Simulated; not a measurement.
# Fe(100) / 2 layers LiH / Au(100): current against voltage

Aim: the current through Fe(100) / 2 layers LiH / Au(100) against voltage, with the density solved under bias.

Calculated with an electronic-structure code; plane-wave DFT, PBE+D3(BJ), PAW files, collinear spin; relaxation of a short slab with its lowest layers held; PAW set soft_1, in the first sound run; inputs show where later runs differ.

## 1. The structure

The cell holds 12 atoms: 4 Fe, 2 H, 2 Li and 4 Au. Cell: a = 2.866 Å, b = 2.866 Å, c = 32.238 Å, α = 90.0°, β = 90.0°, γ = 90.0°. It derives from LiH and Au and Fe. Vacuum lies along c.

Structure file:

```cif
data_structure
_symmetry_space_group_name_H-M 'P 1'
_symmetry_Int_Tables_number 1
_cell_length_a 2.8665
_cell_length_b 2.8665
_cell_length_c 32.2384
_cell_angle_alpha 90.000
_cell_angle_beta 90.000
_cell_angle_gamma 90.000
_cell_volume 264.90
loop_
_atom_site_label
_atom_site_type_symbol
_atom_site_fract_x
_atom_site_fract_y
_atom_site_fract_z
_atom_site_occupancy
Fe1 Fe 0.50000 0.50000 0.18611 1
Fe2 Fe 0.00000 0.00000 0.23057 1
Fe3 Fe 0.50000 0.50000 0.27503 1
Fe4 Fe 0.00000 0.00000 0.31949 1
H5 H 0.00000 0.00000 0.37505 1
Li6 Li 0.50000 0.50000 0.37505 1
H7 H 0.50000 0.50000 0.43883 1
Li8 Li 0.00000 0.00000 0.43883 1
Au9 Au 0.50000 0.50000 0.52878 1
Au10 Au 0.00000 0.00000 0.59280 1
Au11 Au 0.50000 0.50000 0.65681 1
Au12 Au 0.00000 0.00000 0.72083 1
```

## 2. Relaxing the junction's middle

The distances at the junction aren't known in advance. A short slab of four layers a side finds them cheaply; its lowest layers are held. D3(BJ) dispersion is added in case the barrier binds weakly; it also acts between the metal's atoms, where it tends to overbind.

The input, input.yaml:

```yaml
crystal:
  lattice:
    - [2.8665, 0.0, 0.0]
    - [0.0, 2.8665, 0.0]
    - [0.0, 0.0, 32.2384222264]
  atoms:
    - { symbol: Fe, position: [0.5, 0.5, 0.1861133264], spin: 3.0 }
    - { symbol: Fe, position: [0.0, 0.0, 0.2305711473], spin: 3.0 }
    - { symbol: Fe, position: [0.5, 0.5, 0.2750289682], spin: 3.0 }
    - { symbol: Fe, position: [0.0, 0.0, 0.319486789], spin: 3.0 }
    - { symbol: H, position: [0.0, 0.0, 0.3750487795] }
    - { symbol: Li, position: [0.5, 0.5, 0.3750487795] }
    - { symbol: H, position: [0.5, 0.5, 0.4388292974] }
    - { symbol: Li, position: [0.0, 0.0, 0.4388292974] }
    - { symbol: Au, position: [0.5, 0.5, 0.5287840719] }
    - { symbol: Au, position: [0.0, 0.0, 0.5927993847] }
    - { symbol: Au, position: [0.5, 0.5, 0.6568146975] }
    - { symbol: Au, position: [0.0, 0.0, 0.7208300103] }
magnetization:
  spin_polarized: true
kpoints:
  mp_grid: { grid: [9, 9, 1] }
hamiltonian:
  xc: pbe
  dispersion: d3bj
  pseudopotentials: { kind: paw, paw: { folder: soft_1 } }
scf:
  occupations: { method: fermi_dirac, width: 0.1 }
relax:
  f_tol: 0.03
  max_steps: 80
  constraints: [{ sites: [0, 1] }]
output:
  write_potential: true
  write_density: true
  volumetric_format: npy
```

The run is started by

```console
$ dft run input.yaml --threads 4 --pin off --max-ram 15360MiB --backend cpu --events-out ev --progress --plain --runs-dir out
```

Numbers of over 12 decimals in the logs are rounded to 6 here.

The log of the run:

```text
Engine: dft, aarch64-unknown-linux-gnu
Pseudopotentials: kind: paw
Pseudopotential: Fe, paw, valence charge 16, recommended cutoff 420 eV (normal), soft_1/Fe.paw
Pseudopotential: H, paw, valence charge 1, recommended cutoff 420 eV (normal), soft_1/H.paw
Pseudopotential: Li, paw, valence charge 3, recommended cutoff 420 eV (normal), soft_1/Li.paw
Pseudopotential: Au, paw, valence charge 19, recommended cutoff 420 eV (normal), soft_1/Au.paw
Functional definition: PBE
  parameter kappa = 0.804
  parameter beta = 0.066725
  exchange = pbe_x(kappa = kappa, mu = beta*pi^2/3)
  correlation = pbe_c(beta = beta)
Crystal: 12 atoms, lattice volume = 264.897 Å³
Basis set: ecut = 420 eV, 5175 PW (Γ), exchange–correlation on 40×40×432 points (8 copies of the dense FFT grid, shifted against one another)
Bands: 96, of which v1, the nominal top of the filled ones, is band 74 counted from 1 (73 counted from 0)
Symmetry: 8 space group operations
Space group: P4mm (ITA 99), of the structure as read, at distance tolerance 6.4e-5 Å
Magnetic group: BNS 99.163 (UNI 823), of the structure as read, at distance tolerance 6.4e-5 Å
k-points: 15 of 81
Non-local potential: Fe, projectors of the file, l = 0: 3, l = 1: 2, l = 2: 3, l = 3: 1
Non-local potential: H, projectors of the file, l = 0: 2, l = 1: 1
Non-local potential: Li, projectors of the file, l = 0: 3, l = 1: 2, l = 2: 1
Non-local potential: Au, projectors of the file, l = 0: 3, l = 1: 2, l = 2: 2, l = 3: 1
PAW form: soft (Blöchl's): semilocal exchange-correlation on the pseudo side does not see the compensation charge
PAW one-centre angular grid: Fe, 590 points (default); XC on 64 Gauss nodes
PAW one-centre angular grid: H, 110 points (default); XC on 64 Gauss nodes
PAW one-centre angular grid: Li, 110 points (default); XC on 96 Gauss nodes
PAW one-centre angular grid: Au, 590 points (default); XC on 64 Gauss nodes
Initial density: superposition of atomic densities (neutral atoms: chi_scale 0, normalization atom)
Starting moments: Σ|m| = 12 μB on 4 of 12 sites
Initial wavefunctions: pseudopotential atomic-orbital guess
Functional: x = pbe(κ = 0.804, μ = 0.219515), c = pbe(β = 0.066725)
SCF iter   1: F=—  HF=-70973.825285 eV  |F-HF|=—  |Δ(HF+E_count)|=         —  Δρ=4.87e-2 (↑4.24e-2 ↓4.87e-2)  dr2=7.18e2  dr2_m=3.84e-1  M=10.278 μB ∫|m|=10.689 μB  β_m=0.30  ethr=3.10e-3  ⟨swp⟩=9.0  Hψ=13267  notcnv=0  defer=70
Mixer restart at iter 1: flushing history
preconditioner: auto → LDOS  [metal: Δε(μ)=0.003 eV  Ē_g=6.797 eV  σ=0.100 eV  W_gap=0.01  n_scr=68 (ndim 8)  ℏωp=20.4 eV  f_vac=0.369  D(μ)=11.48/eV (n_scr^D=96)]
spin=Collinear: LDOS preconditioning applied to the charge; magnetization (m = ρ↑ − ρ↓) channel mixes plain (no charge-response kernel on spin).
SCF iter   2: F=—  HF=-70969.770368 eV  |F-HF|=—  |Δ(HF+E_count)|=    4.05e0  Δρ=3.02e-2 (↑2.89e-2 ↓3.02e-2)  dr2=2.41e2  dr2_m=1.58e-1  M=10.462 μB ∫|m|=10.936 μB  β_m=0.41  ethr=3.10e-3  ⟨swp⟩=2.3  Hψ=4910  notcnv=0  defer=172
SCF iter   3: F=—  HF=-70970.295977 eV  |F-HF|=—  |Δ(HF+E_count)|=   5.26e-1  Δρ=9.93e-3 (↑9.91e-3 ↓9.93e-3)  dr2=3.11e1  dr2_m=3.32e-2  M=10.445 μB ∫|m|=10.921 μB  β_m=0.41  ethr=3.10e-3  ⟨swp⟩=2.6  Hψ=4822  notcnv=0  defer=184
SCF iter   4: F=—  HF=-70970.457177 eV  |F-HF|=—  |Δ(HF+E_count)|=   1.61e-1  Δρ=5.93e-3 (↑5.93e-3 ↓5.73e-3)  dr2=4.02e0  dr2_m=1.50e-2  M=10.552 μB ∫|m|=11.042 μB  β_m=0.70  ethr=3.10e-3  ⟨swp⟩=2.0  Hψ=3685  notcnv=0  defer=186
SCF iter   5: F=—  HF=-70970.623606 eV  |F-HF|=—  |Δ(HF+E_count)|=   1.66e-1  Δρ=4.98e-3 (↑4.98e-3 ↓4.60e-3)  dr2=8.33e-1  dr2_m=8.72e-3  M=10.632 μB ∫|m|=11.167 μB  β_m=0.60  ethr=2.72e-3  ⟨swp⟩=2.2  Hψ=3430  notcnv=0  defer=191
SCF iter   6: F=—  HF=-70970.597109 eV  |F-HF|=—  |Δ(HF+E_count)|=   2.65e-2  Δρ=2.42e-3 (↑1.76e-3 ↓2.42e-3)  dr2=3.19e-1  dr2_m=3.17e-3  M=10.655 μB ∫|m|=11.157 μB  β_m=0.80  ethr=5.63e-4  ⟨swp⟩=2.3  Hψ=3683  notcnv=0  defer=189
SCF iter   7: F=—  HF=-70970.594101 eV  |F-HF|=—  |Δ(HF+E_count)|=         —  Δρ=1.14e-3 (↑1.14e-3 ↓1.08e-3)  dr2=2.85e-2  dr2_m=2.16e-3  M=10.672 μB ∫|m|=11.175 μB  β_m=0.80  ethr=2.15e-4  ⟨swp⟩=1.8  Hψ=3103  notcnv=0  defer=190
SCF iter   8: F=—  HF=-70970.593537 eV  |F-HF|=—  |Δ(HF+E_count)|=   5.64e-4  Δρ=4.45e-4 (↑4.45e-4 ↓4.23e-4)  dr2=4.04e-3  dr2_m=3.87e-5  M=10.664 μB ∫|m|=11.167 μB  β_m=0.73  ethr=1.93e-5  ⟨swp⟩=2.0  Hψ=3842  notcnv=0  defer=190
SCF iter   9: F=—  HF=-70970.593123 eV  |F-HF|=—  |Δ(HF+E_count)|=   4.15e-4  Δρ=4.03e-4 (↑4.03e-4 ↓2.38e-4)  dr2=1.52e-3  dr2_m=1.19e-4  M=10.657 μB ∫|m|=11.158 μB  β_m=0.64  ethr=2.73e-6  ⟨swp⟩=2.0  Hψ=4228  notcnv=0  defer=190
SCF iter  10: F=—  HF=-70970.593011 eV  |F-HF|=—  |Δ(HF+E_count)|=   1.11e-4  Δρ=1.92e-4 (↑1.92e-4 ↓8.41e-5)  dr2=5.56e-4  dr2_m=3.03e-5  M=10.655 μB ∫|m|=11.156 μB  β_m=0.68  ethr=1.03e-6  ⟨swp⟩=2.0  Hψ=3695  notcnv=0  defer=190
SCF iter  11: F=—  HF=-70970.592987 eV  |F-HF|=—  |Δ(HF+E_count)|=   2.46e-5  Δρ=4.06e-5 (↑4.06e-5 ↓3.06e-5)  dr2=1.14e-5  dr2_m=3.39e-7  M=10.654 μB ∫|m|=11.156 μB  β_m=0.61  ethr=3.76e-7  ⟨swp⟩=1.9  Hψ=3303  notcnv=0  defer=190
SCF iter  12: F=—  HF=-70970.592986 eV  |F-HF|=—  |Δ(HF+E_count)|=   7.70e-7  Δρ=7.45e-5 (↑1.37e-5 ↓7.45e-5)  dr2=6.60e-5  dr2_m=2.88e-6  M=10.653 μB ∫|m|=11.155 μB  β_m=0.55  ethr=7.73e-9  ⟨swp⟩=2.6  Hψ=5349  notcnv=0  defer=190
SCF iter  13: F=-70970.592976 eV  HF=-70970.592985 eV  |F-HF|=8.81e-6  |Δ(HF+E_count)|=   1.04e-6  Δρ=2.97e-5 (↑4.25e-6 ↓2.97e-5)  dr2=9.23e-6  dr2_m=5.31e-7  M=10.653 μB ∫|m|=11.155 μB  ethr=7.73e-9  ⟨swp⟩=9.0  Hψ=19627  notcnv=0
WARN: dispersion: an atom stands within reach of a switch of its C6 between two reference coordination numbers of its element: through that C6 alone, e_disp changes by 0.025 eV or more while the distances to its neighbours run over a stretch of 0.05 Å that contains this geometry (sites counted from 0 in the run's list of atoms or, in a supercell that it derives, in that cell's: here a list of 12) — site 0 (Fe): coordination number 5.413 (about 4.92 to 5.90 with every neighbour 0.05 Å farther or nearer), switch near 5.393 between the references 9.138 (weight 0.77) and 1.648 (weight 0.23), e_disp changing by some 0.15 eV. [rest of the remark cut]
SCF 1 converged in 13 iterations: F = -70970.592976 eV  dr2 = 9.23e-6
  greatest PAW one-centre occupation: 1.001 electrons in one spin orbital (limit 2), on the Fe atom at site 0 (counted from 0), in its partial waves of l = 1
[...]
preconditioner: auto → LDOS  [metal: Δε(μ)=0.046 eV  Ē_g=7.736 eV  σ=0.100 eV  W_gap=0.11  n_scr=20 (ndim 8)  ℏωp=20.4 eV  f_vac=0.416  D(μ)=6.00/eV (n_scr^D=20)]
spin=Collinear: LDOS preconditioning applied to the charge; magnetization (m = ρ↑ − ρ↓) channel mixes plain (no charge-response kernel on spin).
SCF iter   2: F=—  HF=-70971.289338 eV  |F-HF|=—  |Δ(HF+E_count)|=   5.88e-4  Δρ=1.99e-4 (↑1.99e-4 ↓1.91e-4)  dr2=2.11e-4  dr2_m=3.64e-5  M=8.086 μB ∫|m|=8.633 μB  β_m=0.47  ethr=2.76e-6  ⟨swp⟩=2.0  Hψ=4604  notcnv=0  defer=222
SCF iter   3: F=—  HF=-70971.289318 eV  |F-HF|=—  |Δ(HF+E_count)|=   2.08e-5  Δρ=1.11e-4 (↑1.11e-4 ↓1.02e-4)  dr2=3.32e-5  dr2_m=1.86e-5  M=8.085 μB ∫|m|=8.632 μB  β_m=0.53  ethr=1.43e-7  ⟨swp⟩=2.8  Hψ=4506  notcnv=0  defer=222
SCF iter   4: F=—  HF=-70971.289327 eV  |F-HF|=—  |Δ(HF+E_count)|=   9.60e-6  Δρ=5.26e-5 (↑4.88e-5 ↓5.26e-5)  dr2=5.08e-6  dr2_m=5.38e-6  M=8.084 μB ∫|m|=8.632 μB  β_m=0.70  ethr=2.24e-8  ⟨swp⟩=2.0  Hψ=4054  notcnv=0  defer=221
SCF iter   5: F=—  HF=-70971.289329 eV  |F-HF|=—  |Δ(HF+E_count)|=   2.31e-6  Δρ=3.19e-5 (↑3.19e-5 ↓2.00e-5)  dr2=1.99e-6  dr2_m=1.41e-6  M=8.084 μB ∫|m|=8.631 μB  β_m=0.85  ethr=3.43e-9  ⟨swp⟩=2.0  Hψ=4992  notcnv=0  defer=221
SCF iter   6: F=—  HF=-70971.289330 eV  |F-HF|=—  |Δ(HF+E_count)|=   9.46e-7  Δρ=2.68e-5 (↑2.68e-5 ↓1.95e-5)  dr2=3.36e-6  dr2_m=7.05e-7  M=8.083 μB ∫|m|=8.631 μB  β_m=0.71  ethr=1.35e-9  ⟨swp⟩=2.8  Hψ=5276  notcnv=0  defer=221
SCF iter   7: F=—  HF=-70971.289330 eV  |F-HF|=—  |Δ(HF+E_count)|=   8.97e-7  Δρ=9.98e-6 (↑9.98e-6 ↓6.93e-6)  dr2=3.15e-7  dr2_m=1.47e-7  M=8.083 μB ∫|m|=8.631 μB  β_m=0.82  ethr=1.35e-9  ⟨swp⟩=2.2  Hψ=5010  notcnv=0  defer=221
SCF iter   8: F=—  HF=-70971.289330 eV  |F-HF|=—  |Δ(HF+E_count)|=   6.85e-8  Δρ=7.16e-6 (↑7.16e-6 ↓2.93e-6)  dr2=2.05e-7  dr2_m=2.20e-8  M=8.083 μB ∫|m|=8.631 μB  β_m=0.63  ethr=2.13e-10  ⟨swp⟩=3.0  Hψ=5233  notcnv=0  defer=221
SCF iter   9: F=—  HF=-70971.289330 eV  |F-HF|=—  |Δ(HF+E_count)|=   6.70e-8  Δρ=1.56e-6 (↑1.56e-6 ↓8.42e-7)  dr2=2.75e-8  dr2_m=2.34e-9  M=8.083 μB ∫|m|=8.631 μB  β_m=0.65  ethr=1.39e-10  ⟨swp⟩=2.0  Hψ=4447  notcnv=0  defer=221
SCF iter  10: F=—  HF=-70971.289330 eV  |F-HF|=—  |Δ(HF+E_count)|=   1.67e-8  Δρ=4.31e-6 (↑1.03e-6 ↓4.31e-6)  dr2=1.11e-7  dr2_m=7.51e-9  M=8.083 μB ∫|m|=8.631 μB  β_m=0.73  ethr=1.86e-11  ⟨swp⟩=2.1  Hψ=3915  notcnv=0  defer=221
SCF iter  11: F=-70971.289330 eV  HF=-70971.289330 eV  |F-HF|=1.44e-8  |Δ(HF+E_count)|=  6.11e-10  Δρ=1.01e-6 (↑7.00e-7 ↓1.01e-6)  dr2=1.48e-8  dr2_m=6.25e-10  M=8.083 μB ∫|m|=8.631 μB  ethr=1.86e-11  ⟨swp⟩=7.0  Hψ=16693  notcnv=0
WARN: dispersion: an atom stands within reach of a switch of its C6 between two reference coordination numbers of its element: through that C6 alone, e_disp changes by 0.025 eV or more while the distances to its neighbours run over a stretch of 0.05 Å that contains this geometry (sites counted from 0 in the run's list of atoms or, in a supercell that it derives, in that cell's: here a list of 12) — site 0 (Fe): coordination number 5.336 (about 4.85 to 5.82 with every neighbour 0.05 Å farther or nearer), switch near 5.393 between the references 1.648 (weight 0.97) and 9.138 (weight 0.03), e_disp changing by some 0.16 eV. [rest of the remark cut]
SCF 18 converged in 11 iterations: F = -70971.289330 eV  dr2 = 1.48e-8
relax step  18: F+E_penalty+E_count = -70971.28932953 eV  Δ(F+E_penalty+E_count) = -2.204e-4 eV  max|allowed force component| = 2.598e-2 eV/Å  Δτ_max = 0.0184 Å  (11 SCF iters, accepted)
NSCF: frozen V_eff on 15 k-points
the band table was solved once a step of the walk had ended and its energy, with any forces and stress, was formed, with the checks that follow a solve (14861 applications of the Hamiltonian). They found nothing against the state; the energy, forces and stress were not computed again (output.eigenvalues in the input reference)
WARN: The output density's exchange-correlation potential varies sharply where the density is thin. Do not read a vacuum level from v_tot or v_xc, or from such a field of the output density. On a cell that repeats whose density bears no net charge and no dipole along the vacuum's axis use v_es (v_loc + v_h of the components); under efield.dipole_correction with no amplitude use v_es + v_field, which holds any externa [...]
SCF converged after 11 iterations
Magnetization: 8.0830 μB (78.0415 up, 69.9585 down)
Absolute magnetization: 8.6449 μB (∫|ρ↑−ρ↓|, with the PAW one-centre terms)
Spin contamination: 0.3383 ħ² per cell (⟨S²⟩ above its minimum at these occupations)
Per-site moments (μB) at R_I (Å): [(2.976649, 1.024016), (2.454100, 1.024016), (2.086004, 0.967529), (0.497692, 0.672085), (-0.00739976, 0.672085), (-0.00632404, 0.790729), (-0.00100047, 0.779872), (-0.000366784, 0.815551), (-0.000368444, 0.779872), (0.00049597, 1.182431), (0.000526457, 1.182431), (0.000349317, 1.182431)]
Free energy (F): -70971.289330 eV
Harris-Foulkes:  -70971.289330 eV  (|F-HF|=1.44e-8)
Internal energy: -70971.089805 eV  (E = F + TS)
E sigma→0 (E₀):  -70971.189567 eV
Entropy (-TS):   -0.199525 eV (-16.627 meV/atom)
Fermi energy:    6.783288 eV
--- Per-component energies (eV) ---
  E_band       = -3621.117141
  E_kinetic    = 3692.878770
  E_local      = -245709.908302  (includes V_loc(G=0)·N_el)
  E_nonlocal   = 1514.609410
  E_hartree    = 120732.600724
  E_xc         = -1337.561012
  E_vxc        = -1657.805938  (∫ρ·V_xc dr)
  E_paw        = -44505.536003  (= ΣΔE_a)
  E_vpaw       = -2926.069371  (= ΣTr[D̂ρ^β])
  E_aug_tail   = 0.001220  (compensation charges beyond the density's cutoff)
  E_ewald      = 94646.040668
  E_disp       = -4.215280  (pairwise vdW)
  E_smearing   = -0.199525  (= −TS)
  E_closure    = -0.000000  (closes the sum)
  Σ components = -70971.289330   (vs F -70971.289330, Δ=0.00e0)
--- Forces (eV/Å), atoms counted from 1 ---
  atom   1  Fe    -0.00000000    -0.00000000    -0.24156014
  atom   2  Fe     0.00000000     0.00000000     0.22005796
  atom   3  Fe     0.00000000     0.00000000     0.02597982
  atom   4  Fe    -0.00000000     0.00000000    -0.00451296
  atom   5  H     -0.00000000     0.00000000    -0.00188347
  atom   6  Li     0.00000000     0.00000000     0.00215219
  atom   7  H     -0.00000000     0.00000000    -0.00150155
  atom   8  Li    -0.00000000     0.00000000    -0.00235495
  atom   9  Au     0.00000000     0.00000000     0.00648236
  atom  10  Au     0.00000000    -0.00000000     0.00022739
  atom  11  Au    -0.00000000    -0.00000000    -0.00272439
  atom  12  Au    -0.00000000     0.00000000    -0.00033767
  max |Σ_I F_I| component: 2.46e-5 eV/Å
--- Band table (eV; the first three rows and the last of 30) ---
  k-point 0 ↑: bands = [... 70 lower, 4.9433, 4.9863, 4.9901, 5.4826, 5.4826, 5.6978, 5.8561, 6.0345, ... 18 higher]
  k-point 1 ↑: bands = [... 70 lower, 5.0096, 5.0630, 5.1284, 5.4200, 5.6497, 5.6601, 5.8673, 5.9301, ... 18 higher]
  k-point 2 ↑: bands = [... 70 lower, 5.0300, 5.1186, 5.3441, 5.5539, 5.7787, 5.8173, 5.9087, 6.0866, ... 18 higher]
  k-point 14 ↓: bands = [... 70 lower, 7.9568, 8.0643, 8.1419, 8.1478, 8.4242, 8.4249, 8.5947, 8.6904, ... 18 higher]
--- Relaxed structure (18 steps of the walk, 17 accepted, 0 SCFs on fresh bases) ---
  F+E_penalty+E_count = -70971.28932953 eV   max|allowed force component| = 2.598e-2 eV/Å
  atoms:
    - { symbol: Fe, position: [0.5, 0.5, 0.186113] }
    - { symbol: Fe, position: [0.0, 0.0, 0.230571] }
    - { symbol: Fe, position: [0.5, 0.5, 0.277077] }
    - { symbol: Fe, position: [-1.267027618451188e-17, 0.0, 0.313688] }
    - { symbol: H, position: [-2.3646064179408406e-17, 0.0, 0.364227] }
    - { symbol: Li, position: [0.5, 0.5, 0.363076] }
    - { symbol: H, position: [0.5, 0.5, 0.422537] }
    - { symbol: Li, position: [-2.900668729899758e-17, 0, 0.425554] }
    - { symbol: Au, position: [0.5, 0.5, 0.481181] }
    - { symbol: Au, position: [-1.0157473952998575e-16, 0, 0.546314] }
    - { symbol: Au, position: [0.5, 0.5, 0.611402] }
    - { symbol: Au, position: [-9.720774950647547e-17, 0, 0.676343] }
```

Run time: 8.4 min. Hardware: 4 threads of Arm Neoverse V1, shared host; peak memory 1.2 GiB.

Step by step:

```csv
step,energy less that of the first step (eV),largest force component (eV/Å)
1,0.0000,2.2915
2,-0.2744,0.5221
3,-0.3982,0.4552
4,-0.4540,0.1192
5,-0.4919,0.4283
6,-0.5346,0.1067
7,-0.5677,0.1000
8,-0.5846,0.2028
9,-0.5896,0.0956
10,-0.5932,0.1453
11,-0.5954,0.3422
12,-0.6470,0.5278
13,-0.5340,1.9486
14,-0.6749,0.2884
15,-0.6932,0.0794
16,-0.6956,0.0672
17,-0.6961,0.0378
18,-0.6964,0.0260
```

Relaxation step 13 was tried and not accepted.

The run keeps the 8 symmetry operations that it works with, so distortions that break them were not tested.

The atoms that moved most (Å):

```csv
atom,dx,dy,dz,length
Au9,0.000,0.000,-1.535,1.535
Au10,0.000,0.000,-1.499,1.499
Au11,0.000,0.000,-1.464,1.464
Au12,0.000,0.000,-1.434,1.434
H7,0.000,0.000,-0.525,0.525
Li8,0.000,0.000,-0.428,0.428
Li6,0.000,0.000,-0.386,0.386
H5,0.000,0.000,-0.349,0.349
```

This step gave:

```yaml
free_energy: -70971.2893 eV
energy_at_zero_smearing: -70971.1896 eV
fermi_energy: 6.783 eV
magnetization: 8.083 μB
absolute_magnetization: 8.645 μB
```

One spacing between layers goes from 2.90 Å at the start to 1.79 Å. The largest force component on a free atom ends at 0.026 eV/Å, under the tolerance of 0.03, after 18 steps.

[end of part 1 of 2]

[Logs are printed without paths, hosts, clocks, repeated set-up lines and the standing remarks that a program may print on its own settings, such as how far it seeks lower states.]

[Hosts, paths, dates, database ids (printed as entryN), source tags and the programs' standing remarks are cut or masked in the printed files.]
